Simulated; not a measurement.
# The perfect SiC wire along [111], 24 atoms a period, H-terminated, part 2 of 3

Wanted: the relaxed geometry and the bands of the SiC wire along [111], 24 atoms a period, H-terminated.

DFT PBE, plane waves, PAW; relaxation of a wire's period (the session's first sound run).

So far. Step 2 (Relaxation of atoms and period): The cell's length comes to 7.695 Å with spin left out.

### Step 3. Bands of the perfect wire

This step: DFT PBE, plane waves, PAW; bands of a perfect wire.

At the relaxed period the bands are computed along the axis; those that cross an energy going forward count the channels that a perfect wire would open there.

File input.yaml:

```yaml
crystal:
  lattice:
    - [13.846, 0.0, 0.0]
    - [0.0, 14.606, 0.0]
    - [0.0, 0.0, 7.6950727934]
  atoms:
    - { symbol: Si, position: [0.333622707, 0.511310373, 0.002888949] }
    - { symbol: Si, position: [0.443597457, 0.327553879, 0.001548639] }
    - { symbol: Si, position: [0.556465092, 0.511635413, 0.002256383] }
    - { symbol: C, position: [0.33515445, 0.513265113, 0.248208125] }
    - { symbol: C, position: [0.441982403, 0.329015016, 0.246158897] }
    - { symbol: C, position: [0.444393855, 0.692707022, 0.248858148] }
    - { symbol: C, position: [0.556604773, 0.510691471, 0.250429775] }
    - { symbol: H, position: [0.24382086, 0.682899123, 0.269981271] }
    - { symbol: H, position: [0.643866755, 0.682391555, 0.274583762] }
    - { symbol: H, position: [0.674094057, 0.355188342, 0.270707015] }
    - { symbol: H, position: [0.757481345, 0.499362935, 0.275432111] }
    - { symbol: H, position: [0.269390787, 0.47776001, 0.293663276] }
    - { symbol: H, position: [0.376351273, 0.293811203, 0.291811661] }
    - { symbol: H, position: [0.445467798, 0.764280598, 0.294949557] }
    - { symbol: H, position: [0.503756587, 0.289499331, 0.295952549] }
    - { symbol: Si, position: [0.332369115, 0.634230721, 0.334849456] }
    - { symbol: Si, position: [0.444096474, 0.449511919, 0.335591353] }
    - { symbol: Si, position: [0.555235171, 0.632620023, 0.33621034] }
    - { symbol: Si, position: [0.668028777, 0.451591553, 0.33775996] }
    - { symbol: C, position: [0.33451489, 0.634787843, 0.579465723] }
    - { symbol: C, position: [0.443181362, 0.449838154, 0.583765451] }
    - { symbol: C, position: [0.55625093, 0.630357323, 0.581536024] }
    - { symbol: C, position: [0.665571843, 0.450963225, 0.582207462] }
    - { symbol: H, position: [0.2423671, 0.431075719, 0.604024494] }
    - { symbol: H, position: [0.332450577, 0.290571231, 0.608809495] }
    - { symbol: H, position: [0.556448918, 0.292360928, 0.60793905] }
    - { symbol: H, position: [0.756904299, 0.620510017, 0.603327057] }
    - { symbol: H, position: [0.267502821, 0.603860981, 0.629217808] }
    - { symbol: H, position: [0.335165379, 0.706272499, 0.625105621] }
    - { symbol: H, position: [0.556679143, 0.702101644, 0.626977791] }
    - { symbol: H, position: [0.730421752, 0.414304008, 0.628327388] }
    - { symbol: Si, position: [0.333485395, 0.387908758, 0.671104967] }
    - { symbol: Si, position: [0.443517224, 0.572821037, 0.668928191] }
    - { symbol: Si, position: [0.555242503, 0.390027329, 0.669555448] }
    - { symbol: Si, position: [0.668138257, 0.572190256, 0.668193818] }
    - { symbol: C, position: [0.334140841, 0.390237421, 0.9155513] }
    - { symbol: C, position: [0.444301742, 0.573378142, 0.917096997] }
    - { symbol: C, position: [0.552691278, 0.390294804, 0.914879087] }
    - { symbol: C, position: [0.667598098, 0.570114427, 0.912806693] }
    - { symbol: H, position: [0.243791676, 0.559102798, 0.941223529] }
    - { symbol: H, position: [0.354176967, 0.743908888, 0.942087971] }
    - { symbol: H, position: [0.443391849, 0.230488886, 0.936742668] }
    - { symbol: H, position: [0.527624553, 0.747562527, 0.937304941] }
    - { symbol: H, position: [0.268228478, 0.355326929, 0.961678714] }
    - { symbol: H, position: [0.618021029, 0.354077438, 0.960332349] }
    - { symbol: H, position: [0.672839229, 0.640589099, 0.962575604] }
    - { symbol: H, position: [0.732583688, 0.533844714, 0.958442998] }
    - { symbol: Si, position: [0.442584654, 0.694436487, 0.004408956] }
kpoints:
  mp_grid: { grid: [1, 1, 11] }
  band_path: { path: ["Γ", Z], npoints: 90 }
scf:
  occupations: { method: fermi_dirac, width: 0.05 }
hamiltonian:
  xc: pbe
output:
  dos: { e_range: [-5, 4] }
  write_potential: true
  write_density: true
  volumetric_format: npy
```

Run with:

```bash
> dft run input.yaml --threads 4 --pin off --max-ram 16384MiB --backend cpu --events-out ev --progress --plain --runs-dir out
```

Numbers of over 12 decimals in the logs are rounded to 6 here.

The log of the run:

```text
[...]
Crystal: 48 atoms, lattice volume = 1556.211 Å³
Basis set: ecut = 420 eV, 30423 PW (Γ)
Bands: 108, of which v1, the nominal top of the filled ones, is band 60 counted from 1 (59 counted from 0)
Symmetry: 1 space group operations
[...]
k-points: 6 of 11 (time reversal used)
[...]
SCF iter   1: F=—  HF=-11028.135048 eV  |F-HF|=—  |Δ(HF+E_count)|=         —  Δρ=2.69e-3  dr2=2.43e-1  ethr=1.77e-3  ⟨swp⟩=9.0  Hψ=3874  notcnv=0  defer=114
[...]
SCF iter   8: F=-11028.101145 eV  HF=-11028.101145 eV  |F-HF|=2.08e-8  |Δ(HF+E_count)|=   2.75e-7  Δρ=8.62e-7  dr2=1.24e-8  ethr=8.33e-11  ⟨swp⟩=19.8  Hψ=4662  notcnv=0
SCF 1 converged in 8 iterations: F = -11028.101145 eV  dr2 = 1.24e-8
[...]
NSCF: frozen V_eff on 91 k-points
WARN: The output density's exchange-correlation potential varies sharply where the density is thin. Do not read a vacuum level from v_tot or v_xc, or from such a field of the output density. On a cell that repeats whose density bears no net charge and no dipole along the vacuum's axis use v_es (v_loc + v_h of the components); under efield.dipole_correction with no amplitude use v_es + v_field, which holds any externa [...]
SCF converged after 8 iterations
Free energy (F): -11028.101145 eV
[...]
Internal energy: -11028.101145 eV  (E = F + TS)
E sigma→0 (E₀):  -11028.101145 eV
Fermi energy:    -1.200384 eV
[...]
--- Band table (eV; the first three rows and the last of 6) ---
  k-point 0: bands = [... 56 lower, -3.8741, -3.6400, -3.6381, -3.2201, 0.8372, 0.9395, 0.9455, 1.6999, ... 44 higher]
  k-point 1: bands = [... 56 lower, -3.8349, -3.6431, -3.6383, -3.2587, 0.8781, 0.9153, 1.0290, 1.7109, ... 44 higher]
  k-point 2: bands = [... 56 lower, -3.8305, -3.6527, -3.6417, -3.3736, 0.9546, 0.9961, 1.1589, 1.7406, ... 44 higher]
  k-point 5: bands = [... 56 lower, -3.8698, -3.7983, -3.7418, -3.6766, 1.3962, 1.5518, 1.5796, 1.8433, ... 44 higher]
```

Elapsed: 9.6 min, on 4 threads of Arm Neoverse V1, shared host; peak memory 9 GiB.

This step gave:

```
band gap : 4.057 eV
```

Electronic bands along the path, in eV, zero at the Fermi level; v1 is the highest filled band, c1 the lowest empty one:

```tsv
point	v4	v3	v2	v1	c1	c2	c3	c4
Γ	-2.67	-2.44	-2.44	-2.02	2.04	2.14	2.15	2.90
halfway	-2.66	-2.46	-2.45	-2.31	2.23	2.32	2.47	2.97
Z	-2.66	-2.57	-2.57	-2.48	2.63	2.79	2.80	3.01
```

The gap is 4.06 eV, with spin left out.

The path shows a direct gap of 4.06 eV (valence top at Γ, conduction bottom at Γ).

### Step 4. Strain along the wire, period over the relaxed period 0.96, k-mesh 1×1×9

This step: DFT PBE, plane waves, PAW; relaxation at a fixed period.

The period is set to 0.96 times the relaxed one and the atoms relax within it: strain changes bond lengths and angles, which shifts the bands against each other. Against the first PBE run of this kind, the mesh along the wire has 9 points against 11.

The cell differs from the one that the last finished run ended in (c 7.695 → 7.387 Å).

input.yaml: that of step 3 with these lines changed.

```diff
@@ -4,3 +4,3 @@
     - [0.0, 14.606, 0.0]
-    - [0.0, 0.0, 7.6950727934]
+    - [0.0, 0.0, 7.3872698817]
   atoms:
@@ -55,3 +55,3 @@
 kpoints:
-  mp_grid: { grid: [1, 1, 11] }
+  mp_grid: { grid: [1, 1, 9] }
   band_path: { path: ["Γ", Z], npoints: 90 }
@@ -61,6 +61,6 @@
   xc: pbe
+relax:
+  max_steps: 40
+  f_tol: 0.02
 output:
-  dos: { e_range: [-5, 4] }
-  write_potential: true
-  write_density: true
-  volumetric_format: npy
+  stress: true
```

The log of the run:

```text
Warning: output.stress: scf.convergence.dr2_threshold = 1e-7 eV (the SCF's general default) is looser than the 4.8e-9 eV advised for a printed stress (1e-10 eV for each atom of the cell: 48). What an SCF threshold leaves in a stress goes as its square root, and in the free energy as the threshold itself, and one threshold admits the most on a small cell: [figures from the program's tests cut] Every solve of this run  [...]
[...]
Crystal: 48 atoms, lattice volume = 1493.962 Å³
Basis set: ecut = 420 eV, 29255 PW (Γ), exchange–correlation on 192×200×100 points (8 copies of the dense FFT grid, shifted against one another)
Bands: 108, of which v1, the nominal top of the filled ones, is band 60 counted from 1 (59 counted from 0)
Symmetry: 1 space group operations
[...]
k-points: 5 of 9 (time reversal used)
[...]
SCF iter   1: F=—  HF=-11027.318581 eV  |F-HF|=—  |Δ(HF+E_count)|=         —  Δρ=2.69e-3  dr2=2.31e-1  ethr=1.77e-3  ⟨swp⟩=9.0  Hψ=3227  notcnv=0  defer=93
[...]
SCF iter   6: F=-11027.284263 eV  HF=-11027.284263 eV  |F-HF|=1.30e-7  |Δ(HF+E_count)|=   1.61e-5  Δρ=1.12e-5  dr2=2.08e-6  ethr=8.33e-9  ⟨swp⟩=5.0  Hψ=1642  notcnv=0
SCF 1 converged in 6 iterations: F = -11027.284263 eV  dr2 = 2.08e-6
[...]
relax step   1: F+E_penalty+E_count = -11027.28426273 eV  Δ(F+E_penalty+E_count) = +0.000e0 eV  max|allowed force component| = 9.725e-1 eV/Å  Δτ_max = 0.0000 Å  (6 SCF iters, dr2 threshold 1.00e-5 eV, accepted)
[...]
SCF iter   5: F=-11027.573029 eV  HF=-11027.573036 eV  |F-HF|=6.68e-6  |Δ(HF+E_count)|=   4.34e-5  Δρ=3.49e-5  dr2=1.98e-5  ethr=4.93e-8  ⟨swp⟩=3.2  Hψ=1689  notcnv=0
SCF 2 converged in 5 iterations: F = -11027.573029 eV  dr2 = 1.98e-5
[...]
relax step   2: F+E_penalty+E_count = -11027.57302911 eV  Δ(F+E_penalty+E_count) = -2.888e-1 eV  max|allowed force component| = 5.364e-1 eV/Å  Δτ_max = 0.0791 Å  (5 SCF iters, dr2 threshold 5.91e-5 eV, accepted)
SCF iter   1: F=—  HF=-11027.673050 eV  |F-HF|=—  |Δ(HF+E_count)|=         —  Δρ=2.88e-3  dr2=9.53e-2  ethr=6.77e-4  ⟨swp⟩=4.0  Hψ=1314  notcnv=0  defer=216
[...]
SCF iter   5: F=-11027.650272 eV  HF=-11027.650276 eV  |F-HF|=4.78e-6  |Δ(HF+E_count)|=   1.59e-5  Δρ=2.48e-5  dr2=1.11e-5  ethr=1.50e-8  ⟨swp⟩=5.0  Hψ=1712  notcnv=0
SCF 3 converged in 5 iterations: F = -11027.650272 eV  dr2 = 1.11e-5
[...]
relax step   3: F+E_penalty+E_count = -11027.65027152 eV  Δ(F+E_penalty+E_count) = -7.724e-2 eV  max|allowed force component| = 1.097e-1 eV/Å  Δτ_max = 0.0400 Å  (5 SCF iters, dr2 threshold 1.80e-5 eV, accepted)
[...]
relax step   4: F+E_penalty+E_count = -11027.65353500 eV  Δ(F+E_penalty+E_count) = -3.263e-3 eV  max|allowed force component| = 2.220e-2 eV/Å  Δτ_max = 0.0065 Å  (5 SCF iters, dr2 threshold 7.52e-7 eV, accepted)
SCF iter   1: F=—  HF=-11027.654633 eV  |F-HF|=—  |Δ(HF+E_count)|=         —  Δρ=4.26e-4  dr2=1.65e-3  ethr=1.66e-5  ⟨swp⟩=2.0  Hψ=981  notcnv=0  defer=216
[...]
SCF iter   5: F=-11027.653982 eV  HF=-11027.653982 eV  |F-HF|=1.67e-8  |Δ(HF+E_count)|=   3.12e-8  Δρ=2.29e-6  dr2=9.03e-8  ethr=8.33e-11  ⟨swp⟩=5.0  Hψ=1663  notcnv=0
SCF 5 converged in 5 iterations: F = -11027.653982 eV  dr2 = 9.03e-8
relax step   5: F+E_penalty+E_count = -11027.65398219 eV  Δ(F+E_penalty+E_count) = -4.472e-4 eV  max|allowed force component| = 6.726e-3 eV/Å  Δτ_max = 0.0092 Å  (5 SCF iters, accepted)
[...]
the band table was solved once a step of the walk had ended and its energy, with any forces and stress, was formed, with the checks that follow a solve (4624 applications of the Hamiltonian). They found nothing against the state; the energy, forces and stress were not computed again (output.eigenvalues in the input reference)
[...]
SCF converged after 5 iterations
Free energy (F): -11027.653982 eV
[...]
Internal energy: -11027.653982 eV  (E = F + TS)
E sigma→0 (E₀):  -11027.653982 eV
Fermi energy:    -1.014981 eV
[...]
--- Forces (eV/Å), atoms counted from 1 ---
  atom   1  Si     0.00440145     0.00171655     0.00421753
  atom   2  Si     0.00112692     0.00672665    -0.00149010
  atom   3  Si    -0.00246195    -0.00251419     0.00246423
  atom   4  C     -0.00439868    -0.00206376    -0.00596134
  atom   5  C     -0.00306297    -0.00311431    -0.00335992
  atom   6  C      0.00179702     0.00243983    -0.00001776
  atom   7  C     -0.00290516     0.00037073    -0.00265676
  atom   8  H     -0.00164152     0.00208026     0.00060780
  atom   9  H      0.00124135    -0.00026321     0.00045302
  atom  10  H      0.00060166     0.00129504    -0.00008860
  atom  11  H     -0.00247278     0.00279999     0.00262281
  atom  12  H      0.00161071     0.00041498     0.00172302
  atom  13  H     -0.00027666     0.00004511     0.00183447
  atom  14  H     -0.00070648     0.00074142    -0.00042575
  atom  15  H      0.00118285     0.00050079     0.00268708
  atom  16  Si     0.00530469    -0.00444231    -0.00147007
  atom  17  Si    -0.00090068     0.00326022     0.00247289
  atom  18  Si    -0.00070537    -0.00480151     0.00421541
  atom  19  Si     0.00327998    -0.00086669    -0.00263353
  atom  20  C     -0.00121309     0.00426346    -0.00334680
  atom  21  C      0.00167560     0.00249232    -0.00260772
  atom  22  C      0.00038913     0.00497513    -0.00596576
  atom  23  C      0.00122184    -0.00260151     0.00000350
  atom  24  H      0.00080793    -0.00117938    -0.00010006
  atom  25  H      0.00368795     0.00077862     0.00263572
  atom  26  H     -0.00083495    -0.00092610     0.00044088
  atom  27  H      0.00262337     0.00040517     0.00058570
  atom  28  H     -0.00015311    -0.00129643     0.00267783
  atom  29  H      0.00016790     0.00022048     0.00185105
  atom  30  H     -0.00044577    -0.00160951     0.00173300
  atom  31  H      0.00097649     0.00022529    -0.00045077
  atom  32  Si    -0.00234320    -0.00252555    -0.00265979
  atom  33  Si     0.00332300    -0.00098543     0.00246599
  atom  34  Si    -0.00374857     0.00289821     0.00419849
  atom  35  Si    -0.00646809    -0.00256726    -0.00145583
  atom  36  C     -0.00293894     0.00037472     0.00003487
  atom  37  C      0.00125182    -0.00261287    -0.00260551
  atom  38  C      0.00405733    -0.00268612    -0.00594035
  atom  39  C      0.00428182    -0.00098435    -0.00338267
  atom  40  H     -0.00037907     0.00121864     0.00044291
  atom  41  H     -0.00119176    -0.00356702     0.00263365
  atom  42  H     -0.00096837    -0.00242871     0.00061641
  atom  43  H     -0.00140689    -0.00009740    -0.00010584
  atom  44  H     -0.00028819    -0.00096474    -0.00044684
  atom  45  H     -0.00117114     0.00119001     0.00172827
  atom  46  H     -0.00106493     0.00079315     0.00270648
  atom  47  H      0.00010805    -0.00026924     0.00184189
  atom  48  Si    -0.00095873     0.00316854    -0.00266031
  max |Σ_I F_I| component: 6.29e-5 eV/Å
--- Stress (GPa, compression-positive) ---
       -0.001279       0.000018       0.000039
        0.000018      -0.001048      -0.000070
        0.000039      -0.000070       2.344437
  P = ⅓ Tr σ = 0.7807 GPa (7.807 kbar)
--- Band table (eV; the first three rows and the last of 5) ---
  k-point 0: bands = [... 56 lower, -3.7011, -3.5316, -3.5301, -2.9704, 0.9619, 1.0311, 1.0403, 1.7926, ... 44 higher]
  k-point 1: bands = [... 56 lower, -3.6623, -3.5424, -3.5201, -3.0174, 1.0169, 1.0311, 1.1324, 1.8158, ... 44 higher]
  k-point 2: bands = [... 56 lower, -3.6667, -3.5568, -3.5308, -3.1577, 1.1165, 1.1860, 1.2893, 1.8793, ... 44 higher]
  k-point 4: bands = [... 56 lower, -3.7608, -3.6434, -3.6056, -3.5950, 1.5186, 1.6465, 1.6625, 1.9625, ... 44 higher]
--- Relaxed structure (5 steps of the walk, 5 accepted, 0 SCFs on fresh bases) ---
  F+E_penalty+E_count = -11027.65398219 eV   max|allowed force component| = 6.726e-3 eV/Å
  atoms:
    - { symbol: Si, position: [0.331901, 0.510662, 0.000177427] }
    - { symbol: Si, position: [0.442297, 0.325527, 0.000300294] }
    - { symbol: Si, position: [0.556042, 0.511262, 0.00129257] }
    - { symbol: C, position: [0.333926, 0.514356, 0.251607] }
    - { symbol: C, position: [0.440689, 0.327861, 0.251682] }
    - { symbol: C, position: [0.443960, 0.695285, 0.250366] }
    - { symbol: C, position: [0.556922, 0.511198, 0.253316] }
    - { symbol: H, position: [0.243546, 0.684168, 0.259916] }
    - { symbol: H, position: [0.643083, 0.683811, 0.264102] }
    - { symbol: H, position: [0.676633, 0.356753, 0.256850] }
    - { symbol: H, position: [0.758444, 0.501523, 0.266523] }
    - { symbol: H, position: [0.269221, 0.479243, 0.304355] }
    - { symbol: H, position: [0.374548, 0.294855, 0.302306] }
    - { symbol: H, position: [0.445414, 0.766025, 0.302697] }
    - { symbol: H, position: [0.502114, 0.289463, 0.307647] }
    - { symbol: Si, position: [0.331173, 0.636319, 0.333593] }
    - { symbol: Si, position: [0.443963, 0.450048, 0.334628] }
    - { symbol: Si, position: [0.555507, 0.634359, 0.333501] }
    - { symbol: Si, position: [0.670331, 0.452017, 0.332069] }
    - { symbol: C, position: [0.334106, 0.636427, 0.584985] }
    - { symbol: C, position: [0.443485, 0.449325, 0.586652] }
    - { symbol: C, position: [0.557858, 0.630823, 0.584936] }
    - { symbol: C, position: [0.668143, 0.450038, 0.583715] }
    - { symbol: H, position: [0.242530, 0.428177, 0.590143] }
    - { symbol: H, position: [0.333969, 0.288686, 0.599926] }
    - { symbol: H, position: [0.558141, 0.292299, 0.597452] }
    - { symbol: H, position: [0.758195, 0.620114, 0.593266] }
    - { symbol: H, position: [0.268284, 0.605225, 0.640881] }
    - { symbol: H, position: [0.337009, 0.707232, 0.635600] }
    - { symbol: H, position: [0.558111, 0.701505, 0.637658] }
    - { symbol: H, position: [0.732039, 0.413485, 0.636088] }
    - { symbol: Si, position: [0.332731, 0.385794, 0.665416] }
    - { symbol: Si, position: [0.444070, 0.572665, 0.667965] }
    - { symbol: Si, position: [0.556695, 0.388939, 0.666845] }
    - { symbol: Si, position: [0.670641, 0.572135, 0.666940] }
    - { symbol: C, position: [0.332011, 0.388587, 0.917061] }
    - { symbol: C, position: [0.443680, 0.573386, 0.919984] }
    - { symbol: C, position: [0.552313, 0.388743, 0.918279] }
    - { symbol: C, position: [0.669299, 0.569632, 0.918327] }
    - { symbol: H, position: [0.242890, 0.557741, 0.930726] }
    - { symbol: H, position: [0.351700, 0.743608, 0.933209] }
    - { symbol: H, position: [0.442387, 0.229624, 0.926696] }
    - { symbol: H, position: [0.524901, 0.748876, 0.923418] }
    - { symbol: H, position: [0.266672, 0.354408, 0.969441] }
    - { symbol: H, position: [0.616761, 0.353205, 0.971016] }
    - { symbol: H, position: [0.673698, 0.639266, 0.974249] }
    - { symbol: H, position: [0.732532, 0.531847, 0.968937] }
    - { symbol: Si, position: [0.441035, 0.696116, -0.00128058] }
```

The job ended after 10 min (4 threads; peak memory 8.7 GiB; 40 min of CPU time).

Relaxation path:

```tsv
step	energy less that of the first step (eV)	largest force component (eV/Å)
1	0.0000	0.9725
2	-0.2888	0.5364
3	-0.3660	0.1097
4	-0.3693	0.0222
5	-0.3697	0.0067
```

The atoms that moved most (Å):

```tsv
atom	dx	dy	dz	length
H43	-0.038	0.019	-0.103	0.111
H24	0.002	-0.042	-0.103	0.111
H10	0.035	0.023	-0.102	0.111
H15	-0.023	-0.001	0.086	0.089
H46	0.012	-0.019	0.086	0.089
H28	0.011	0.020	0.086	0.089
H13	-0.025	0.015	0.078	0.083
H47	-0.001	-0.029	0.078	0.083
```

Numbers from this step:

```
band gap : 3.932 eV
```

Electronic bands along the path, in eV, zero at the Fermi level; v1 is the highest filled band, c1 the lowest empty one:

```tsv
point	v4	v3	v2	v1	c1	c2	c3	c4
Γ	-2.69	-2.52	-2.52	-1.96	1.98	2.05	2.06	2.81
halfway	-2.66	-2.55	-2.52	-2.19	2.17	2.25	2.35	2.91
Z	-2.73	-2.62	-2.62	-2.58	2.59	2.71	2.72	2.96
```

The gap is 3.93 eV, against 4.06 eV under PBE at the relaxed period.

(Continued in part 3 of 3.)

[Logs are printed without paths, hosts, clocks, repeated set-up lines and the standing remarks that a program may print on its own settings, such as how far it seeks lower states.]

[Hosts, paths, dates, database ids (printed as entryN), source tags and the programs' standing remarks are cut or masked in the printed files.]
